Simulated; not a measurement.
**The 3-layer 1T-SnS2 (AA) under a gate**

Wanted: Fermi level and gate voltage of the 3-layer 1T-SnS2 (AA) as it is charged.

Main program and level: unnamed code; plane-wave DFT, PBE-D3(BJ), built-in PAW.

### 1. Starting point

The cell holds 9 atoms: 6 S and 3 Sn. Its edges and angles: a = 3.700 Å, b = 3.700 Å, c = 53.846 Å, α = 90.0°, β = 90.0°, γ = 120.0°. Regions: layer 1: 1T-SnS2, 3 atoms (2 S and 1 Sn); layer 2: 1T-SnS2, 3 atoms (2 S and 1 Sn); layer 3: 1T-SnS2, 3 atoms (2 S and 1 Sn). Vacuum lies along c.

### 2. Relaxing the slab

The starting cell is a guess, so the in-plane lattice and the atoms are relaxed first, with the slab cut off from its images along the normal.

Contents of input.yaml:

```yaml
crystal:
  lattice:
    - [3.7, 0.0, 0.0]
    - [-1.85, 3.204293994, 0.0]
    - [0.0, 0.0, 53.84550053]
  atoms:
    - { symbol: S, position: [0.6666666667, 0.3333333333, 0.3937190627] }
    - { symbol: Sn, position: [0.0, 0.0, 0.4105743879] }
    - { symbol: S, position: [0.3333333333, 0.6666666667, 0.4274297131] }
    - { symbol: S, position: [0.6666666667, 0.3333333333, 0.4831446748] }
    - { symbol: Sn, position: [0.0, 0.0, 0.5] }
    - { symbol: S, position: [0.3333333333, 0.6666666667, 0.5168553252] }
    - { symbol: S, position: [0.6666666667, 0.3333333333, 0.5725702869] }
    - { symbol: Sn, position: [0.0, 0.0, 0.5894256121] }
    - { symbol: S, position: [0.3333333333, 0.6666666667, 0.6062809373] }
  periodic: [true, true, false]
kpoints:
  mp_grid: { grid: [12, 12, 1] }
hamiltonian:
  xc: pbe
  dispersion: d3bj
scf:
  occupations: { method: fermi_dirac, width: 0.05 }
  convergence: { dr2_threshold: 1.0e-09 }
relax:
  f_tol: 0.004
  max_steps: 90
  cell: {}
output:
  write_potential: true
  write_density: true
  volumetric_format: npy
```

The run is started by

```sh
> dft run input.yaml --threads 4 --pin off --max-ram 16384MiB --backend cpu --events-out ev --progress --plain --runs-dir out
```

Numbers of over 12 decimals in the logs are rounded to 6 here.

What it wrote:

```text
Warning: relax.cell: scf.convergence.dr2_threshold = 1e-9 eV is looser than the 1.95690676886e-10 eV advised for a relaxation that steers and ends on the stress (1e-10 eV for each atom of the cell: 9, times the square of relax.cell.stress_2d_tol = 0.05 N/m over 21.4 Å (the atoms' height at the walk's start and 5 Å past either face), 2.331e-2 GPa, over a crystal's default 0.05). What an SCF threshold leaves in a stress goes as its square root, and in the free energy as the threshold itself, and one threshold admits the most on a small cell: [figures from the program's tests cut] Set scf.convergence.dr2_threshold to 1.95690676886e-10 eV or tighter. [rest of the remark cut]
Engine: dft, aarch64-unknown-linux-gnu
Pseudopotentials: kind: paw
Pseudopotential: S, paw, valence charge 6, recommended cutoff 420 eV (normal), S.paw
Pseudopotential: Sn, paw, valence charge 14, recommended cutoff 420 eV (normal), Sn.paw
Functional definition: PBE
  parameter kappa = 0.804
  parameter beta = 0.066725
  exchange = pbe_x(kappa = kappa, mu = beta*pi^2/3)
  correlation = pbe_c(beta = beta)
Crystal: 9 atoms, lattice volume = 638.386 Å³
Basis set: ecut = 420 eV, 12527 PW (Γ), exchange–correlation on 50×50×720 points (8 copies of the dense FFT grid, shifted against one another)
Bands: 48, of which v1, the nominal top of the filled ones, is band 39 counted from 1 (38 counted from 0)
Symmetry: 12 space group operations
Space group: P-3m1 (ITA 164), of the structure as read, at distance tolerance 8.6e-5 Å
k-points: 19 of 144
Non-local potential: S, projectors of the file, l = 0: 2, l = 1: 2, l = 2: 2
Non-local potential: Sn, projectors of the file, l = 0: 2, l = 1: 2, l = 2: 2, l = 3: 2
PAW form: soft (Blöchl's): semilocal exchange-correlation on the pseudo side does not see the compensation charge
PAW one-centre angular grid: S, 110 points (default); XC on 64 Gauss nodes
PAW one-centre angular grid: Sn, 590 points (default); XC on 64 Gauss nodes
Initial density: superposition of atomic densities (neutral atoms: chi_scale 0, normalization atom), corrected by the library's trained network
Initial wavefunctions: pseudopotential atomic-orbital guess
Functional: x = pbe(κ = 0.804, μ = 0.219515), c = pbe(β = 0.066725)
SCF iter   1: F=—  HF=-23480.479504 eV  |F-HF|=—  |Δ(HF+E_count)|=         —  Δρ=2.43e-3  dr2=5.48e-2  ethr=1.77e-3  ⟨swp⟩=24.2  Hψ=8197  notcnv=0  defer=8
preconditioner: auto → Resta (q_TF=auto, 1.922 Å⁻¹)  ε∞=1.6  [insulator: Δε(μ)=1.201 eV  Ē_g=16.503 eV  σ=0.050 eV  W_gap=1.00  n_scr=32 (ndim 8)  ℏωp=13.0 eV  f_vac=0.718  D(μ)=0.00/eV (n_scr^D=0)  ε∞_Penn≈1.6  vacuum switching on, ρ_ref=2.0e-2 e/Å³]
SCF iter   2: F=—  HF=-23480.458706 eV  |F-HF|=—  |Δ(HF+E_count)|=   2.08e-2  Δρ=8.08e-4  dr2=4.43e-3  ethr=7.03e-5  ⟨swp⟩=3.5  Hψ=2321  notcnv=0  defer=50
SCF iter   3: F=—  HF=-23480.459212 eV  |F-HF|=—  |Δ(HF+E_count)|=   5.06e-4  Δρ=3.97e-4  dr2=3.77e-3  ethr=5.68e-6  ⟨swp⟩=3.9  Hψ=2400  notcnv=0  defer=51
SCF iter   4: F=—  HF=-23480.459087 eV  |F-HF|=—  |Δ(HF+E_count)|=   1.24e-4  Δρ=2.18e-4  dr2=3.82e-4  ethr=4.83e-6  ⟨swp⟩=2.7  Hψ=1304  notcnv=0  defer=49
SCF iter   5: F=—  HF=-23480.459416 eV  |F-HF|=—  |Δ(HF+E_count)|=   3.29e-4  Δρ=6.30e-5  dr2=3.34e-5  ethr=4.89e-7  ⟨swp⟩=3.9  Hψ=2011  notcnv=0  defer=49
SCF iter   6: F=—  HF=-23480.459549 eV  |F-HF|=—  |Δ(HF+E_count)|=   1.32e-4  Δρ=1.42e-5  dr2=1.28e-6  ethr=4.28e-8  ⟨swp⟩=3.1  Hψ=2026  notcnv=0  defer=49
SCF iter   7: F=—  HF=-23480.459588 eV  |F-HF|=—  |Δ(HF+E_count)|=   3.95e-5  Δρ=3.92e-6  dr2=1.00e-7  ethr=1.64e-9  ⟨swp⟩=3.4  Hψ=2180  notcnv=0  defer=49
SCF iter   8: F=—  HF=-23480.459588 eV  |F-HF|=—  |Δ(HF+E_count)|=   2.08e-7  Δρ=1.01e-6  dr2=7.07e-9  ethr=1.28e-10  ⟨swp⟩=3.1  Hψ=1884  notcnv=0  defer=49
SCF iter   9: F=-23480.459588 eV  HF=-23480.459588 eV  |F-HF|=1.53e-10  |Δ(HF+E_count)|=   2.51e-8  Δρ=2.98e-7  dr2=7.77e-10  ethr=1.28e-12  ⟨swp⟩=14.0  Hψ=8656  notcnv=0
SCF 1 converged in 9 iterations: F = -23480.459588 eV  dr2 = 7.77e-10
  greatest PAW one-centre occupation: 0.994 electrons in one spin orbital (limit 2), on the Sn atom at site 4 (counted from 0), in its partial waves of l = 2
relax step   1: F+E_penalty+E_count = -23480.45958832 eV  Δ(F+E_penalty+E_count) = +0.000e0 eV  max|allowed force component| = 6.119e0 eV/Å  Δτ_max = 0.0000 Å  P = +73.956 N/m  Ω = 638.386 Å³  fix = [c, alpha, beta]  reactions: c +0.000 N/m  (9 SCF iters, accepted)
Crystal: 9 atoms, lattice volume = 667.045 Å³
Basis set: ecut = 420 eV, 13067 PW (Γ), exchange–correlation on 50×50×720 points (8 copies of the dense FFT grid, shifted against one another)
Initial density: handed on by an earlier stage of this run
Initial wavefunctions: those handed on with the density
iter 1 solved again at ethr=6.89e-4 eV; its pass at ethr=3.10e-3 eV (dr2=5.37e-1 eV) is discarded
SCF iter   1: F=—  HF=-23487.511712 eV  |F-HF|=—  |Δ(HF+E_count)|=         —  Δρ=7.17e-3  dr2=5.36e-1  ethr=6.89e-4  ⟨swp⟩=3.7  Hψ=6751  notcnv=0  defer=3
preconditioner: auto → Resta (q_TF=auto, 1.908 Å⁻¹)  ε∞=1.6  [insulator: Δε(μ)=0.791 eV  Ē_g=15.918 eV  σ=0.050 eV  W_gap=1.00  n_scr=32 (ndim 8)  ℏωp=12.7 eV  f_vac=0.714  D(μ)=0.00/eV (n_scr^D=0)  ε∞_Penn≈1.6  vacuum switching on, ρ_ref=1.8e-2 e/Å³]
SCF iter   2: F=—  HF=-23487.374021 eV  |F-HF|=—  |Δ(HF+E_count)|=   1.38e-1  Δρ=3.04e-3  dr2=3.35e-2  ethr=6.87e-4  ⟨swp⟩=5.4  Hψ=1861  notcnv=0  defer=8
SCF iter   3: F=—  HF=-23487.377374 eV  |F-HF|=—  |Δ(HF+E_count)|=   3.35e-3  Δρ=1.51e-3  dr2=2.22e-2  ethr=4.29e-5  ⟨swp⟩=4.2  Hψ=2307  notcnv=0  defer=26
SCF iter   4: F=—  HF=-23487.377477 eV  |F-HF|=—  |Δ(HF+E_count)|=   1.03e-4  Δρ=8.57e-4  dr2=1.68e-2  ethr=2.85e-5  ⟨swp⟩=3.7  Hψ=1627  notcnv=0  defer=50
SCF iter   5: F=—  HF=-23487.375680 eV  |F-HF|=—  |Δ(HF+E_count)|=   1.80e-3  Δρ=2.81e-4  dr2=1.33e-3  ethr=2.15e-5  ⟨swp⟩=3.1  Hψ=1148  notcnv=0  defer=51
SCF iter   6: F=—  HF=-23487.375510 eV  |F-HF|=—  |Δ(HF+E_count)|=   1.70e-4  Δρ=6.06e-5  dr2=6.40e-5  ethr=1.70e-6  ⟨swp⟩=3.2  Hψ=1576  notcnv=0  defer=49
SCF iter   7: F=—  HF=-23487.375459 eV  |F-HF|=—  |Δ(HF+E_count)|=   5.05e-5  Δρ=2.05e-5  dr2=3.80e-6  ethr=8.21e-8  ⟨swp⟩=3.2  Hψ=1841  notcnv=0  defer=49
SCF iter   8: F=—  HF=-23487.375495 eV  |F-HF|=—  |Δ(HF+E_count)|=   3.58e-5  Δρ=7.58e-6  dr2=6.25e-7  ethr=4.88e-9  ⟨swp⟩=3.1  Hψ=2094  notcnv=0  defer=48
SCF iter   9: F=—  HF=-23487.375495 eV  |F-HF|=—  |Δ(HF+E_count)|=   7.58e-8  Δρ=3.69e-6  dr2=2.01e-7  ethr=8.02e-10  ⟨swp⟩=3.1  Hψ=1669  notcnv=0  defer=48
[...]
relax step   7: F+E_penalty+E_count = -23490.88859150 eV  Δ(F+E_penalty+E_count) = -9.162e-2 eV  max|allowed force component| = 8.136e-2 eV/Å  Δτ_max = 0.1954 Å  P = -0.157 N/m  Ω = 635.592 Å³  energy of the carried Pulay correction = +5.433e-4 eV  fix = [c, alpha, beta]  reactions: c -0.000 N/m  (11 SCF iters, accepted)
relax step   8: F+E_penalty+E_count = -23490.93865678 eV  Δ(F+E_penalty+E_count) = -5.007e-2 eV  max|allowed force component| = 3.287e-2 eV/Å  Δτ_max = 0.1958 Å  P = +0.327 N/m  Ω = 629.164 Å³  energy of the carried Pulay correction = +1.802e-3 eV  fix = [c, alpha, beta]  reactions: c +0.000 N/m  (10 SCF iters, accepted)
relax step   9: F+E_penalty+E_count = -23490.95310432 eV  Δ(F+E_penalty+E_count) = -1.445e-2 eV  max|allowed force component| = 1.382e-2 eV/Å  Δτ_max = 0.1447 Å  P = +0.445 N/m  Ω = 626.616 Å³  energy of the carried Pulay correction = +2.305e-3 eV  fix = [c, alpha, beta]  reactions: c +0.000 N/m  (10 SCF iters, accepted)
relax step  10: F+E_penalty+E_count = -23490.95274284 eV  Δ(F+E_penalty+E_count) = +3.615e-4 eV  max|allowed force component| = 6.153e-2 eV/Å  Δτ_max = 0.0473 Å  P = -0.090 N/m  Ω = 629.638 Å³  energy of the carried Pulay correction = +1.709e-3 eV  fix = [c, alpha, beta]  reactions: c -0.000 N/m  (9 SCF iters, accepted)
relax step  11: F+E_penalty+E_count = -23490.95440408 eV  Δ(F+E_penalty+E_count) = -1.661e-3 eV  max|allowed force component| = 1.845e-3 eV/Å  Δτ_max = 0.0145 Å  P = -0.009 N/m  Ω = 627.900 Å³  energy of the carried Pulay correction = +2.051e-3 eV  fix = [c, alpha, beta]  reactions: c -0.000 N/m  (8 SCF iters, accepted)
relax step  12: F+E_penalty+E_count = -23490.95445182 eV  Δ(F+E_penalty+E_count) = -4.774e-5 eV  max|allowed force component| = 4.504e-4 eV/Å  Δτ_max = 0.0073 Å  P = -0.000 N/m  Ω = 627.751 Å³  energy of the carried Pulay correction = +2.080e-3 eV  fix = [c, alpha, beta]  reactions: c -0.000 N/m  (8 SCF iters, accepted)
relax step  13: F+E_penalty+E_count = -23490.95359431 eV  Δ(F+E_penalty+E_count) = +8.575e-4 eV  max|allowed force component| = 4.911e-4 eV/Å  Δτ_max = 0.0000 Å  P = -0.100 N/m  Ω = 627.751 Å³  fix = [c, alpha, beta]  reactions: c -0.000 N/m  stress off target by 9.98e-2 N/m on what of the cell is left free  SCF on the basis re-selected at this cell (its energy is not comparable with the rows above)  (6 SCF iters)
relax step  14: F+E_penalty+E_count = -23490.95365549 eV  Δ(F+E_penalty+E_count) = -6.118e-5 eV  max|allowed force component| = 1.591e-3 eV/Å  Δτ_max = 0.0030 Å  P = -0.026 N/m  Ω = 627.352 Å³  energy of the carried Pulay correction = +3.405e-5 eV  fix = [c, alpha, beta]  reactions: c -0.000 N/m  (7 SCF iters, accepted)
iter 1 solved again at ethr=3.59e-7 eV; its pass at ethr=3.10e-3 eV (dr2=2.80e-4 eV) is discarded
SCF iter   1: F=—  HF=-23490.953475 eV  |F-HF|=—  |Δ(HF+E_count)|=         —  Δρ=1.36e-6  dr2=5.75e-9  ethr=3.59e-7  ⟨swp⟩=5.3  Hψ=10034  notcnv=0
eigensolver tolerance schedule: the retry pair's looser diagonalisation over-reported the residual by 48700.96 of it (diagonalisation noise at an unbounded share of the residual, at the tolerance the schedule requests for it); recorded, not acted on — ethr = c·dr2/N_el stays at c = 1.0e-1
SCF iter   2: F=—  HF=-23490.953621 eV  |F-HF|=—  |Δ(HF+E_count)|=   1.46e-4  Δρ=8.85e-7  dr2=4.42e-9  ethr=7.38e-12  ⟨swp⟩=7.2  Hψ=4491  notcnv=0
SCF iter   3: F=—  HF=-23490.953621 eV  |F-HF|=—  |Δ(HF+E_count)|=   1.18e-9  Δρ=5.85e-7  dr2=1.33e-9  ethr=5.67e-12  ⟨swp⟩=1.8  Hψ=1003  notcnv=0
SCF iter   4: F=-23490.953621 eV  HF=-23490.953621 eV  |F-HF|=7.24e-10  |Δ(HF+E_count)|=  2.51e-10  Δρ=4.33e-7  dr2=7.18e-10  ethr=1.28e-12  ⟨swp⟩=17.9  Hψ=7926  notcnv=0
SCF 15 converged in 4 iterations: F = -23490.953621 eV  dr2 = 7.18e-10
relax step  15: F+E_penalty+E_count = -23490.95362099 eV  Δ(F+E_penalty+E_count) = +3.451e-5 eV  max|allowed force component| = 1.585e-3 eV/Å  Δτ_max = 0.0000 Å  P = -0.026 N/m  Ω = 627.352 Å³  fix = [c, alpha, beta]  reactions: c -0.000 N/m  stress off target by 2.57e-2 N/m on what of the cell is left free  SCF on the basis re-selected at this cell (its energy is not comparable with the rows above)  (4 SCF iters)
basis re-selected at this cell: Δ(F+E_penalty+E_count) = +3.451e-5 eV, ΔP = +0.000 N/m vs the last step (what re-selecting the basis moved, of the pressure what is left beyond the Pulay correction that the steps carried, after the strain that the cell walked since its last selection, with what the two solves' SCF thresholds leave and, on support functions, any second-order correction that the steps lacked; it is no m [...]
SCF converged after 4 iterations
Free energy (F): -23490.953621 eV
Harris-Foulkes:  -23490.953621 eV  (|F-HF|=7.24e-10)
Internal energy: -23490.953621 eV  (E = F + TS)
E sigma→0 (E₀):  -23490.953621 eV
Entropy (-TS):   -0.000000 eV (-0.000 meV/atom)
Fermi energy:    -5.911722 eV
--- Per-component energies (eV) ---
  E_band       = -1378.642350
  E_kinetic    = 1201.020360
  E_local      = -374641.211926  (includes V_loc(G=0)·N_el)
  E_nonlocal   = 80.984517
  E_hartree    = 186955.590738
  E_xc         = -1723.885720
  E_vxc        = -805.911495  (∫ρ·V_xc dr)
  E_paw        = -16029.625943  (= ΣΔE_a)
  E_vpaw       = -1124.700023  (= ΣTr[D̂ρ^β])
  E_aug_tail   = 0.000008  (compensation charges beyond the density's cutoff)
  E_ewald      = 180668.822075
  E_disp       = -2.647730  (pairwise vdW)
  E_smearing   = -0.000000  (= −TS)
  E_closure    = -0.000000  (closes the sum)
  Σ components = -23490.953621   (vs F -23490.953621, Δ=0.00e0)
--- Forces (eV/Å), atoms counted from 1 ---
  atom   1  S      0.00000000    -0.00000000     0.00102550
  atom   2  Sn    -0.00000000     0.00000000     0.00016621
  atom   3  S      0.00000000     0.00000000    -0.00106736
  atom   4  S      0.00000000    -0.00000000     0.00158546
  atom   5  Sn     0.00000000     0.00000000     0.00000000
  atom   6  S      0.00000000     0.00000000    -0.00158546
  atom   7  S      0.00000000    -0.00000000     0.00106736
  atom   8  Sn     0.00000000    -0.00000000    -0.00016621
  atom   9  S      0.00000000     0.00000000    -0.00102550
  max |Σ_I F_I| component: 3.70e-17 eV/Å
--- 2D stress c σ (N/m, compression-positive) ---
       -0.025671       0.000000      -0.000000
       -0.000000      -0.025671      -0.000000
       -0.000000      -0.000000      -0.000000
  P = ½ c Tr σ = -0.0257 N/m
--- Band table (eV; the first three rows and the last of 19) ---
  k-point 0: bands = [... 35 lower, -6.8867, -6.8766, -6.8474, -6.8474, -4.6408, -4.1908, -3.7458, -2.9766, ... 5 higher]
  k-point 1: bands = [... 35 lower, -6.9023, -6.8187, -6.7807, -6.7703, -4.2353, -3.9577, -3.6930, -2.5868, ... 5 higher]
  k-point 2: bands = [... 35 lower, -6.9083, -6.8009, -6.7563, -6.7287, -3.9831, -3.8421, -3.7061, -2.1682, ... 5 higher]
  k-point 18: bands = [... 35 lower, -7.4386, -7.4386, -7.0458, -7.0458, -4.5424, -4.1473, -3.7579, -1.1209, ... 5 higher]
  the weakly bound empty levels are not read free of the cell's end (no_gap_told)
--- Relaxed structure (13 steps of the walk, 13 accepted, 2 SCFs on fresh bases) ---
  F+E_penalty+E_count = -23490.95362099 eV   max|allowed force component| = 1.585e-3 eV/Å   (the final SCF, on the basis selected at the relaxed cell)
  cell:  # Å, volume = 627.3521 Å³
    - [3.667885, 0.0, 0]
    - [-1.833942, 3.176481, 0]
    - [0, 0, 53.84550053]
  atoms:
    - { symbol: S, position: [0.666667, 0.333333, 0.364482] }
    - { symbol: Sn, position: [-1.9992162903400616e-17, 0, 0.392014] }
    - { symbol: S, position: [0.333333, 0.666667, 0.419500] }
    - { symbol: S, position: [0.666667, 0.333333, 0.472529] }
    - { symbol: Sn, position: [0, 0, 0.5] }
    - { symbol: S, position: [0.333333, 0.666667, 0.527471] }
    - { symbol: S, position: [0.666667, 0.333333, 0.580500] }
    - { symbol: Sn, position: [1.9992162903400616e-17, 0, 0.607986] }
    - { symbol: S, position: [0.333333, 0.666667, 0.635518] }
```

The job ended after 4.6 min (4 threads of Arm Neoverse N1, shared host; peak memory 1.5 GiB).

Step by step:

```csv
step,energy less that of the first step (eV),largest force component (eV/Å),volume (Å³)
1,0.0000,6.1187,638.39
2,-6.9159,3.3150,667.05
3,-9.4283,1.5540,664.17
4,-10.0180,0.3522,654.98
5,-10.2063,0.2128,650.48
6,-10.3374,0.1222,643.25
7,-10.4290,0.0814,635.59
8,-10.4791,0.0329,629.16
9,-10.4935,0.0138,626.62
10,-10.4932,0.0615,629.64
11,-10.4948,0.0018,627.90
12,-10.4949,0.0004,627.75
13*,-10.4940,0.0005,627.75
14,-10.4941,0.0016,627.35
15*,-10.4940,0.0016,627.35
```

Relaxation steps marked * repeat the geometry before them on a plane-wave basis chosen anew for their cell, so energy and pressure can jump there.

The run keeps the 12 symmetry operations that it works with, so distortions that break them were not tested.

```csv
cell as run,before,after,change
a (Å),3.700,3.668,-0.9 %
b (Å),3.700,3.668,-0.9 %
```

The atoms that moved most (Å, along periodic axes as changes of fractional coordinates times the final cell, across vacuum about the mean position):

```csv
atom,dx,dy,dz,length
S9,0.000,0.000,1.574,1.574
S1,0.000,0.000,-1.574,1.574
Sn8,0.000,0.000,0.999,0.999
Sn2,0.000,0.000,-0.999,0.999
S6,0.000,0.000,0.572,0.572
S4,0.000,0.000,-0.572,0.572
S7,0.000,0.000,0.427,0.427
S3,0.000,0.000,-0.427,0.427
```

The relaxed structure:

```cif
data_structure
_symmetry_space_group_name_H-M 'P 1'
_symmetry_Int_Tables_number 1
_cell_length_a 3.6679
_cell_length_b 3.6679
_cell_length_c 53.8455
_cell_angle_alpha 90.000
_cell_angle_beta 90.000
_cell_angle_gamma 120.000
_cell_volume 627.35
loop_
_atom_site_label
_atom_site_type_symbol
_atom_site_fract_x
_atom_site_fract_y
_atom_site_fract_z
_atom_site_occupancy
S1 S 0.66667 0.33333 0.36448 1
Sn2 Sn 0.00000 0.00000 0.39201 1
S3 S 0.33333 0.66667 0.41950 1
S4 S 0.66667 0.33333 0.47253 1
Sn5 Sn 0.00000 0.00000 0.50000 1
S6 S 0.33333 0.66667 0.52747 1
S7 S 0.66667 0.33333 0.58050 1
Sn8 Sn 0.00000 0.00000 0.60799 1
S9 S 0.33333 0.66667 0.63552 1
```

The lattice constant a goes from 3.700 to 3.668 Å.

(Continued in part 2 of 3.)

[Logs are printed without paths, hosts, clocks, repeated set-up lines and the standing remarks that a program may print on its own settings, such as how far it seeks lower states.]

[Hosts, paths, dates, database ids (printed as entryN), source tags and the programs' standing remarks are cut or masked in the printed files.]

[Maps of the electrostatic potential energy from the program leave out the sawtooth potential of an applied field or a dipole correction, so their vacuum need not be flat; planar profiles and work functions include it.]
